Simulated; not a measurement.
# 6-layer 1T-PbCl2 (AA) in a perpendicular field, part 3 of 3

Wanted: the out-of-plane response of the 6-layer 1T-PbCl2 (AA). A positive field points along +c.

Plane-wave DFT, PBE-D3(BJ), built-in PAW.

So far. Step 5 (Atoms held, field -0.1 V/Å): The dipole is -0.213 e·Å, and the gap 2.119 eV. Step 6 (Single point, field 0.2 V/Å): The dipole is 0.426 e·Å, and the gap 1.265 eV.

### Step 7. Single point, field 0.3 V/Å

The input, input.yaml:

```yaml
crystal:
  lattice:
    - [4.3514262035, 0.0, 0.0]
    - [-2.1757131018, 3.768445635, 0.0]
    - [0.0, 0.0, 49.4501836454]
  atoms:
    - { symbol: Cl, position: [0.6666666667, 0.3333333333, 0.1820013463] }
    - { symbol: Pb, position: [0.0, 0.0, 0.212388137] }
    - { symbol: Cl, position: [0.3333333333, 0.6666666667, 0.2425554151] }
    - { symbol: Cl, position: [0.6666666667, 0.3333333333, 0.2974746183] }
    - { symbol: Pb, position: [0.0, 0.0, 0.327603496] }
    - { symbol: Cl, position: [0.3333333333, 0.6666666667, 0.3577218503] }
    - { symbol: Cl, position: [0.6666666667, 0.3333333333, 0.4124419347] }
    - { symbol: Pb, position: [0.0, 0.0, 0.4425556085] }
    - { symbol: Cl, position: [0.3333333333, 0.6666666667, 0.4726667171] }
    - { symbol: Cl, position: [0.6666666667, 0.3333333333, 0.5273332829] }
    - { symbol: Pb, position: [0.0, 0.0, 0.5574443915] }
    - { symbol: Cl, position: [0.3333333333, 0.6666666667, 0.5875580653] }
    - { symbol: Cl, position: [0.6666666667, 0.3333333333, 0.6422781497] }
    - { symbol: Pb, position: [0.0, 0.0, 0.672396504] }
    - { symbol: Cl, position: [0.3333333333, 0.6666666667, 0.7025253817] }
    - { symbol: Cl, position: [0.6666666667, 0.3333333333, 0.7574445849] }
    - { symbol: Pb, position: [0.0, 0.0, 0.787611863] }
    - { symbol: Cl, position: [0.3333333333, 0.6666666667, 0.8179986537] }
kpoints:
  mp_grid: { grid: [18, 18, 1] }
  band_path:
    path: [[0, 0, 0], [0.5, 0, 0], [0.33333333, 0.33333333, 0], [0, 0, 0]]
    npoints: 16
hamiltonian:
  xc: pbe
  dispersion: d3bj
scf:
  occupations: { method: fermi_dirac, width: 0.02585 }
  convergence: { dr2_threshold: 1.0e-10 }
efield:
  axis: 3
  dipole_correction: true
  ramp_position: 0.97
  ramp_width: 0.06
  amplitude: 0.3
output:
  write_potential: true
  write_density: true
  volumetric_format: npy
```

The run is started by

```console
dft run input.yaml --threads 4 --pin off --max-ram 16384MiB --backend cpu --events-out ev --progress --plain --runs-dir out
```

Numbers of over 12 decimals in the logs are rounded to 6 here.

The log of the run:

```text
[...]
Crystal: 18 atoms, lattice volume = 810.890 Å³
Basis set: ecut = 420 eV, 15927 PW (Γ)
Bands: 102, of which v1, the nominal top of the filled ones, is band 84 counted from 1 (83 counted from 0)
Symmetry: 6 space group operations
k-points: 37 of 324 (time reversal used)
[...]
k-point 0: bands = [... 80 lower, -0.1320, -0.0417, 0.2414, 0.6320, 1.4920, 2.0539, 2.5889, 3.1226, ... 14 higher]
  k-point 1: bands = [... 80 lower, -0.1182, -0.0308, 0.2551, 0.6495, 1.5623, 2.1202, 2.6552, 3.1888, ... 14 higher]
  k-point 2: bands = [... 80 lower, -0.0917, 0.0055, 0.2782, 0.7019, 1.7499, 2.2985, 2.8331, 3.1075, ... 14 higher]
  k-point 36: bands = [... 80 lower, 0.0085, 0.0816, 0.5437, 1.1035, 3.5175, 3.5306, 3.6911, 4.0994, ... 14 higher]
[key lines of the parts left out:]
SCF converged after 16 iterations
Free energy (F): -84416.626777 eV
Fermi energy:    1.324204 eV
Dipole field:    D = 0.142658 V/Å  (p = 0.639287 e·Å, saw-weighted, corrected)
```

Elapsed: 5.1 min, on 4 threads of Arm Neoverse V1, shared host; peak memory 4 GiB; 20 min of CPU time.

The dipole is 0.639 e·Å, and the gap 0.389 eV.

### Step 8. Response, atoms held

This step: plane-wave DFT, PBE-D3(BJ), built-in PAW; response to a field along the normal, atoms held.

The dipoles give the slope, and the difference of two potentials shows where the field is screened.

This step gave:

| Property | Result |
| --- | --- |
| equivalent conductor thickness p/(ε₀AE) | 23.50 Å |
| distance between the outer atoms | 31.45 Å |

Table of dipole of the cell by applied field:

```
applied field (V/Å)  dipole of the cell (e·Å)
             -0.100                    -0.213
              0.000                         0
              0.100                     0.213
              0.200                     0.426
              0.300                     0.639
```

The local field over applied field oscillates, so the rows of the table below give means over windows of 5.7 Å about each position, cut where the curve ends. Its maxima inside the range that stand out by 2 % of the span (Å: value): 13.3: 0.466, 19.1: 0.464, 24.7: 0.463, 30.4: 0.464, 36.1: 0.466. Its minima: 10.4: 0.164, 16.2: 0.166, 22.0: 0.167, 27.6: 0.166, 33.4: 0.167, 38.9: 0.165.

Local field over the applied field, running mean. From the potentials at -0.1 and 0.1 V/Å; running mean over 2.8 Å. Local field over applied field against z; means over each step:

z (Å), local field over applied field and a bar from the least value:
```
     6.97      0.749 ##############################
    12.67      0.314 
    18.37      0.313 
    24.07      0.313 
    29.77      0.313 
    35.47      0.315 
    41.17      0.560 #################
```

The induced electron density oscillates, so the rows of the table below give means over windows of 2 Å about each position, cut where the curve ends. Its maxima inside the range that stand out by 2 % of the span (Å: e/Å³ per V/Å): 8.1: 0.00303, 10.9: 2.9e-4, 14.0: 0.00233, 16.5: 2.7e-4, 19.6: 0.00232, 22.3: 2.9e-4, 25.4: 0.00230, 27.9: 2.8e-4, 31.0: 0.00233, 33.7: 2.8e-4, 36.7: 0.00231, 39.3: 3.4e-4. Its minima: 10.2: -3.4e-4, 12.6: -0.00229, 15.8: -2.8e-4, 18.4: -0.00233, 21.6: -2.8e-4, 24.0: -0.00230, 27.2: -2.9e-4, 29.8: -0.00232, 33.0: -2.7e-4, 35.4: -0.00233, 38.6: -2.9e-4, 41.3: -0.00303.

Electrons, planar mean, per unit field. The induced electron density by z; means over each step:

z (Å), induced electron density (e/Å³ per V/Å) and a bar from the least value:
```
        6    0.00013 ##############
        8    0.00195 ##############################
       10    0.00028 ################
       12   -0.00125 ##
       14    0.00110 #######################
       16    0.00013 ##############
       18   -0.00139 #
       20    0.00136 #########################
       22   -0.00008 #############
       24   -0.00117 ###
       26    0.00129 ########################
       28   -0.00027 ###########
       30   -0.00073 #######
       32    0.00097 ######################
       34   -0.00046 #########
       36   -0.00018 ############
       38    0.00063 ###################
       40   -0.00074 #######
       42   -0.00153 
       44   -0.00004 #############
```

The smaller of the gaps on the path and on the k-mesh, counted as 0 under 0.03 eV. Table of gap by applied field:

```
applied field (V/Å)  gap (eV)
             -0.100      2.12
              0.000      2.77
              0.100      2.12
              0.200      1.27
              0.300     0.389
```

By hand: between -0.1 and 0.1 V/Å the dipole changes by 0.4259 e·Å, a slope of 2.130 e·Å²/V. A perfect conductor of thickness t has p = ε₀AEt, so t = 180.95 × 2.130 / 16.398 = 23.50 Å (e/ε₀ = 180.95 V·Å, A in Å²).

The induced dipole is that of a conductor 23.50 Å thick.

### Step 9. Results

```json
{
 "gap without field": "2.77 eV",
 "ionisation energy, upper face": "7.15 eV",
 "electron affinity, upper face": "4.38 eV",
 "equivalent conductor thickness, atoms held": "23.5 Å"
}
```

The induced dipole equals that of a perfect conductor 23.50 Å thick, while the outer atoms lie 31.45 Å apart; an out-of-plane ε follows only once a thickness t is chosen, by 1 − 1/ε = 23.50 Å / t. The gap goes from 2.77 eV to 0.39 eV at 0.3 V/Å. In a field the lowest empty level of a wide-gap layer can be a state in the vacuum, whose place depends on the cell. With the field reversed the gap is 2.12 eV at -0.1 V/Å. Semilocal functionals give gaps that are too small, and excitons are not included. Spin-orbit coupling is left out, which matters for the bands of elements this heavy.

[Logs are printed without paths, hosts, clocks, repeated set-up lines and the standing remarks that a program may print on its own settings, such as how far it seeks lower states.]

[Hosts, paths, dates, database ids (printed as entryN), source tags and the programs' standing remarks are cut or masked in the printed files.]

[Maps of the electrostatic potential energy from the program leave out the sawtooth potential of an applied field or a dipole correction, so their vacuum need not be flat; planar profiles and work functions include it.]
